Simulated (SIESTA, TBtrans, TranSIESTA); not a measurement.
# Ag chain with one bond drawn out by 0.3 Å: electron transport, first of a series, part 5 of 5

Aim: the trend of the conductance over a series that starts from Ag chain with one bond drawn out by 0.3 Å. The current runs along the third cell vector; the first and last atoms are layers of the leads.

SIESTA 5.4.2, TranSIESTA 5.4.2 and TBtrans 5.4.2; PBEsol, numerical atomic orbitals (DZP), PseudoDojo norm-conserving files converted to PSML; Green functions with half-infinite leads (the session's first sound run).

So far, transmission at the Fermi level: step 4 (T(E) at 0 V, case stretch 0.3 Å) 0.978; step 14 (another cell, case stretch 1.8 Å) 0.276; step 16 (another cell, case stretch 1.8 Å, bias 0.5 V) 0.263; step 19 (another cell, case stretch 2.5 Å, bias 0.5 V) 0.0739; step 20 (another cell, case stretch 3.2 Å) 0.00996.

## 21. Side by side

Results by setting:

| case | conductance (G₀) | thermopower (μV/K) |
| --- | --- | --- |
| stretch 0.3 Å | 0.9783 | -0.1467 |
| stretch 0.7 Å | 0.8636 | -0.7286 |
| stretch 1.2 Å | 0.5968 | -1.740 |
| stretch 1.8 Å | 0.2754 | -2.157 |
| stretch 2.5 Å | 0.07681 | -1.155 |
| stretch 3.2 Å | 0.009950 | -0.7123 |

The runs together. The transmission by energy, zero at the Fermi level:

```
energy (eV)  stretch 0.3 Å  stretch 0.7 Å  stretch 1.2 Å  stretch 1.8 Å  stretch 2.5 Å  stretch 3.2 Å
     -2.000           2.18          0.741         0.0749        0.00455         3.6e-4         2.3e-6
     -1.800           2.18          0.640         0.0742        0.00398         2.6e-4         1.2e-6
     -1.600           1.69          0.498         0.0716        0.00437         2.3e-4         2.0e-6
     -1.400              0              0              0              0              0              0
     -1.200              0              0              0              0              0              0
     -1.000          0.588          0.181         0.0583         0.0228        0.00912        0.00143
     -0.800          0.875          0.528          0.231         0.0899         0.0301        0.00431
     -0.600          0.939          0.709          0.387          0.159         0.0493        0.00674
     -0.400          0.963          0.797          0.495          0.216         0.0641        0.00857
     -0.200          0.973          0.841          0.560          0.254         0.0729        0.00958
      0.000          0.978          0.864          0.597          0.276         0.0769        0.00996
      0.200          0.981          0.877          0.619          0.288         0.0783         0.0100
      0.400          0.983          0.886          0.635          0.297         0.0791         0.0101
      0.600          0.985          0.893          0.648          0.305         0.0803         0.0102
      0.800          0.986          0.899          0.662          0.315         0.0825         0.0104
      1.000          0.987          0.906          0.678          0.328         0.0860         0.0109
      1.200          0.989          0.914          0.697          0.345         0.0911         0.0116
      1.400          0.990          0.923          0.719          0.367         0.0979         0.0126
      1.600          0.991          0.933          0.744          0.393          0.107         0.0138
      1.800          0.993          0.943          0.772          0.425          0.118         0.0154
      2.000          0.995          0.954          0.804          0.462          0.133         0.0175
```

## 22. The open system under bias, box 9 × 9 × 29.8 Å, case stretch 3.2 Å, bias 0.5 V

This step: PBEsol, numerical atomic orbitals (DZP), PseudoDojo norm-conserving files converted to PSML; open system by non-equilibrium Green functions (TranSIESTA 5.4.2).

At this level the bias starts from its own zero-bias density: 0.5 V.

Input file DEV.fdf:

```
SystemLabel DEV
NumberOfAtoms 10
NumberOfSpecies 1
%block ChemicalSpeciesLabel
  1 47 Ag
%endblock ChemicalSpeciesLabel
LatticeConstant 1.0 Ang
%block LatticeVectors
  9.000000 0.000000 0.000000
  0.000000 9.000000 0.000000
  0.000000 0.000000 29.800000
%endblock LatticeVectors
AtomicCoordinatesFormat Ang
%block AtomicCoordinatesAndAtomicSpecies
  4.500000 4.500000 1.330000 1
  4.500000 4.500000 3.990000 1
  4.500000 4.500000 6.650000 1
  4.500000 4.500000 9.310000 1
  4.500000 4.500000 11.970000 1
  4.500000 4.500000 17.830000 1
  4.500000 4.500000 20.490000 1
  4.500000 4.500000 23.150000 1
  4.500000 4.500000 25.810000 1
  4.500000 4.500000 28.470000 1
%endblock AtomicCoordinatesAndAtomicSpecies
XC.Functional GGA
XC.Authors PBEsol
PAO.BasisSize DZP
PAO.EnergyShift 0.01 Ry
PAO.SplitNorm 0.15
Mesh.Cutoff 300 Ry
ElectronicTemperature 300 K
Spin non-polarized
MaxSCFIterations 120
SCF.MustConverge true
SCF.DM.Tolerance 0.002
SCF.H.Tolerance 0.03 eV
TS.SCF.DM.Tolerance 0.0001
TS.SCF.H.Tolerance 3.675e-04 Ry
SCF.Mixer.Method Pulay
SCF.Mixer.Weight 0.1
SCF.Mixer.History 4
WriteMullikenPop 1
%block kgrid.MonkhorstPack
  1 0 0 0.0
  0 1 0 0.0
  0 0 6 0.0
%endblock kgrid.MonkhorstPack
%block TS.Elecs
  Left
  Right
%endblock TS.Elecs
%block TS.Elec.Left
  HS ELEC.TSHS
  DM-init bulk
  chemical-potential Left
  semi-inf-direction -A3
  electrode-position 1
  bulk true
  Eta 0.0001 eV
  Out-of-core true
  tbt.Out-of-core false
%endblock TS.Elec.Left
%block TS.Elec.Right
  HS ELEC.TSHS
  DM-init bulk
  chemical-potential Right
  semi-inf-direction +A3
  electrode-position end -1
  bulk true
  Eta 0.0001 eV
  Out-of-core true
  tbt.Out-of-core false
%endblock TS.Elec.Right
%block TS.ChemPots
  Left
  Right
%endblock TS.ChemPots
%block TS.ChemPot.Left
  mu V/2
  contour.eq
    begin
      C-Left
      T-Left
    end
%endblock TS.ChemPot.Left
%block TS.Contour.C-Left
  part circle
  from -110.0 eV + V/2 to -10 kT + V/2
  points 40
  method g-legendre
%endblock TS.Contour.C-Left
%block TS.Contour.T-Left
  part tail
  from prev to inf
  points 10
  method g-fermi
%endblock TS.Contour.T-Left
%block TS.ChemPot.Right
  mu -V/2
  contour.eq
    begin
      C-Right
      T-Right
    end
%endblock TS.ChemPot.Right
%block TS.Contour.C-Right
  part circle
  from -110.0 eV - V/2 to -10 kT - V/2
  points 40
  method g-legendre
%endblock TS.Contour.C-Right
%block TS.Contour.T-Right
  part tail
  from prev to inf
  points 10
  method g-fermi
%endblock TS.Contour.T-Right
TS.Elecs.Neglect.Principal true
TS.Contours.Eq.Pole 2.5 eV
%block TS.Contours.nEq
  neq
%endblock TS.Contours.nEq
%block TS.Contour.nEq.neq
  part line
  from -|V|/2 - 5 kT to |V|/2 + 5 kT
  delta 0.02 eV
  method mid-rule
%endblock TS.Contour.nEq.neq
SaveElectrostaticPotential true
DM.UseSaveDM true
SolutionMethod transiesta
TS.Voltage 0.5 eV
TS.SCF.dQ.Converge false
TS.Contours.nEq.Eta 0.005 eV
```

On the command line:

```bash
OMP_NUM_THREADS=1 mpirun -n 4 siesta DEV.fdf > s5.scf0.5.out
```

Output:

```text
[...]
initatomlists: Number of atoms, orbitals, and projectors:     10   190   180
siesta: k-grid: Number of k-points = 4
ts: Voltage                                         =    0.5000 Volts
Attempting to read DM, EDM from TSDE file... Succeeded...
InitMesh: MESH = 96 x 96 x 320 = 2949120
[...]
iscf     Eharris(eV)        E_KS(eV)     FreeEng(eV)     dDmax    Ef(eV) dHmax(eV)
[...]
ts-scf:    8   -50463.345708   -50463.345729   -50463.345729  0.000173 -4.307026  0.001863
ts-q:    75.672    56.639     0.322    56.639     0.317 -0.497E-01
[...]
ts-q:    75.672    56.639     0.322    56.639     0.317 -0.497E-01
ts-scf:   11   -50463.345636   -50463.345564   -50463.345564  0.000042 -4.307026  0.000326
[...]
SCF Convergence by DM+H criterion
max |DM_out - DM_in|         :     0.0000416935
max |H_out - H_in|      (eV) :     0.0003256174
     Q(TS) - Q(dev)          :    -0.0496976920
SCF cycle converged after 11 iterations
Total charge                  [Q]  :    189.95030
Excess charge                [dQ]  : -4.96977E-02
siesta:         Total =  -42109.627948
siesta:         Fermi =      -4.307026
dhscf: Vacuum level (max, mean) =    0.299229   -0.142691 eV
Job completed
```

It took 11 s on 4 MPI ranks of Arm Neoverse V1, shared host; peak memory 0.99 GiB.

The open region is not held to a fixed charge; it ends 0.050 electron under neutrality, which can shift levels.

## 23. Transmission and current under bias, box 9 × 9 × 29.8 Å, case stretch 3.2 Å, bias 0.5 V

This step: PBEsol, numerical atomic orbitals (DZP), PseudoDojo norm-conserving files converted to PSML; open system by non-equilibrium Green functions (TBtrans 5.4.2).

Input file TBT.fdf:

```
TS.Voltage 0.5 eV
%block TBT.k
  1 0 0 0.0
  0 1 0 0.0
  0 0 1 0.0
%endblock TBT.k
%block TBT.Contour.line
  from -2.0125 eV to 2.0125 eV
  delta 0.025 eV
  method mid-rule
%endblock TBT.Contour.line
TBT.T.Bulk true
TBT.DOS.Gf true
TBT.T.Eig 3
TBT.Elecs.Eta 0.0001 eV
TBT.DOS.A true
TBT.Current.Orb true
%include DEV.fdf
```

On the command line:

```bash
OMP_NUM_THREADS=1 mpirun -n 4 tbtrans TBT.fdf > s5.tbt0.5.out
```

Output:

```text
[set-up: chosen lines alone; mixer, timer, moment and ruler lines and repeats of a warning are left out throughout]
                           *  WELCOME TO TBtrans  *
reinit: Reading from file TBT.fdf
reinit: System Label: DEV
tbt: Number of transport k-points = 1
tbt: Electronic temperature (reference)             =  300.0000 K
tbt: Voltage                                        =    0.5000 Volts
tbt:           >> Electrodes <<
tbt: >> Left
tbt:   Chemical shift                               =    0.250000 eV
tbt:   Electronic temperature                       =  300.000000 K
[...]
tbt:   Chemical shift                               =   -0.250000 eV
tbt:   Electronic temperature                       =  300.000000 K
tbt:   Electrode self-energy imaginary Eta          =  0.1000E-03 eV
ts:              >> TBtrans contour <<
 Left principal cell is perfect!
 Right principal cell is perfect!
Region (4): [A]-device
  [ 4 -- 7 ]
  [ 1 -- 3 ]
  [ 4 -- 5 ]
  [ 8 -- 10 ]
  [ 6 -- 7 ]
Region (4): [TRI] device region
tbt: [memory] sum of electrode and sparse: 576.594 kB
tbt: Estimated file size of DEV.TBT.nc: 2.032 MB
[...]
Currents (ensure entire Fermi function window):
Left -> Right, V [V] / I [A]: 0.500000     V / 0.185138E-06 A
Left -> Right, V [V] / P [W]: 0.500000     V / -.451361E-07 W
```

It took 1.5 s on 4 MPI ranks; peak memory 0.22 GiB.

The current is 0.370 μA for both spins, so I/V is 0.00956 G0. TBtrans prints one spin, half of that. By hand: Landauer's sum over the window from -0.25 to 0.25 eV: T at five even points is 0.00873, 0.00928, 0.00966, 0.00990, 0.0100, Simpson's rule gives a mean of 0.00957, and I ≈ 77.48 µS × 0.00957 × 0.5 V = 0.371 μA, with sharp Fermi edges.

## 24. Trend over the series

This step: conductance over a series of junctions (SIESTA post-processed).

The members are gathered to read the trend.

Table of conductance by stretch:

```
stretch (Å)  conductance (G0 = 2e²/h, a cell)
       0.30                             0.978
       0.70                             0.864
       1.20                             0.597
       1.80                             0.275
       2.50                            0.0768
       3.20                           0.00995
```

The thermopower by stretch:

```csv
stretch (Å),thermopower (μV/K)
0.30,-0.147
0.70,-0.729
1.20,-1.74
1.80,-2.16
2.50,-1.15
3.20,-0.712
```

## 25. Results

```
conductance, stretch 0.3 Å : 0.978 G₀
conductance, stretch 3.2 Å : 0.00995 G₀
```

What this shows: The conductance goes from 0.978 to 0.00995 G0 as the stretch goes from 0.3 to 3.2 Å, falling at every step. In the case stretch 0.3 Å the junction passes 98 % of what the lead's channels allow, close to ballistic. The geometry stands as built, unrelaxed. The gap nears the reach of the confined orbitals, which cut the vacuum tails short, so tunnelling comes out too weak there. The leads are evenly spaced chains of single atoms, an idealisation: real ones can dimerise or buckle, and some carry moments. Of the session's 36 records, 14 are not shown: repeated electrode runs and relaxations, cycles of the same form as earlier ones, some side tests of settings, or summaries that rest on unsound runs.

[Logs are printed without paths, hosts, clocks, repeated set-up lines and the standing remarks that a program may print on its own settings, such as how far it seeks lower states.]

[Hosts, paths, dates, database ids (printed as entryN), source tags and the programs' standing remarks are cut or masked in the printed files.]

[The hand estimate by Mott's formula is printed only where it lies within 25 % of the full integral.]
